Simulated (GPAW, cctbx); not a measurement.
# AlPt: what bonding does to one electron reflection, worked out

AlPt, Pm-3m (no. 221), a = 3.0940 Å, b = 3.0940 Å, c = 3.0940 Å, α = 90.00°, β = 90.00°, γ = 90.00°.

```
atom  mult.    x    y    z
 Pt1      1  1/2  1/2  1/2
 Al1      1    0    0    0
```

The structure was built from the caesium chloride structure type, with a starting volume within about 10 % of a database entry's, and then relaxed; it need not be the stable form.

A DFT run (GPAW, PBE, 450 eV, 8×8×8 k-points, Fermi–Dirac width 0.1 eV) gives the static X-ray structure factor of 011 as 72.446 e for the conventional cell; superposed free atoms give 72.699 e. **Problem.** Find the Fourier component V of the crystal potential and the two-beam extinction distance at 200 kV in both cases.

## Step 1: Geometry

The cell volume is Ω = 29.62 Å³ and d(011) = 2.1878 Å, so g = 1/d = 0.4571 Å⁻¹.

## Step 2: The nuclei

Electrons feel nuclei as well as electrons, so the nuclear charges are summed with the same phases.

Phase sums Σ exp(2πi h·x), turned so that the total is real and positive: Pt +1.000, Al +1.000. Then F_Z = 78 × (+1.000) + 13 × (+1.000) = 91.00 e. The electron term has the same sign for this reflection.

## Step 3: Mott–Bethe

Poisson's equation, term by term, gives V = (e/4πε₀)(F_Z − F)/(πΩg²), with e/4πε₀ = 14.3996 V Å.

The prefactor is 14.3996 × 2.1878²/(π × 29.62) = 0.74071 V per electron. Free atoms: (91.00 − 72.699) × 0.74071 = 13.556 V. Crystal: (91.00 − 72.446) × 0.74071 = 13.743 V. F changes by -0.35 % and V by +1.4 %: the same 0.25 e is measured against F_Z − F = 18.3 e in place of F = 72.7 e.

## Step 4: Extinction distance

In the two-beam case ξ = 1/(λU) with U = 2γm₀eV/h², that is ξ = 150.41 V Å²/(γλV).

At 200 kV, λ = 0.02508 Å and γ = 1.3914. Free atoms: ξ = 318 Å. Crystal: ξ = 314 Å. The thickness fringes go as sin²(πt/ξ), so the two patterns slip by a quarter of a period when t|1/ξ₁ − 1/ξ₀| = 1/4, at t ≈ 575 nm. Thermal motion, absorption and many-beam coupling, left out here, change a real pattern.

## Step 5: Answer

V(011) is 13.74 V against 13.56 V, and ξ is 314 against 318 Å. Limits: static atoms, two beams.

Wall times of the underlying runs (AlPt), all on 1 thread of Intel Xeon at 2.80GHz (Skylake/Cascade Lake), shared host:

| program | run | level | atoms | k-mesh | cutoff | wall time |
| --- | --- | --- | --- | --- | --- | --- |
| GPAW | relaxation | PBE | 2 | 6×6×6 | 570 eV | 43 s |
| GPAW | SCF and density | PBE | 2 | 8×8×8 | 450 eV | 19 s |
| cctbx | structure factors | – | – | – | – | 0.55 s |

Each time is that of one step. Some steps read the files of earlier runs, which need not all be listed here.

[Outputs are excerpts: Python notices, other lines and further rows are left out; steps that failed or that the build refused (PBEsol, TPSS) are not shown.]

[Logs are printed without paths, hosts, clocks, repeated set-up lines and the standing remarks that a program may print on its own settings, such as how far it seeks lower states.]
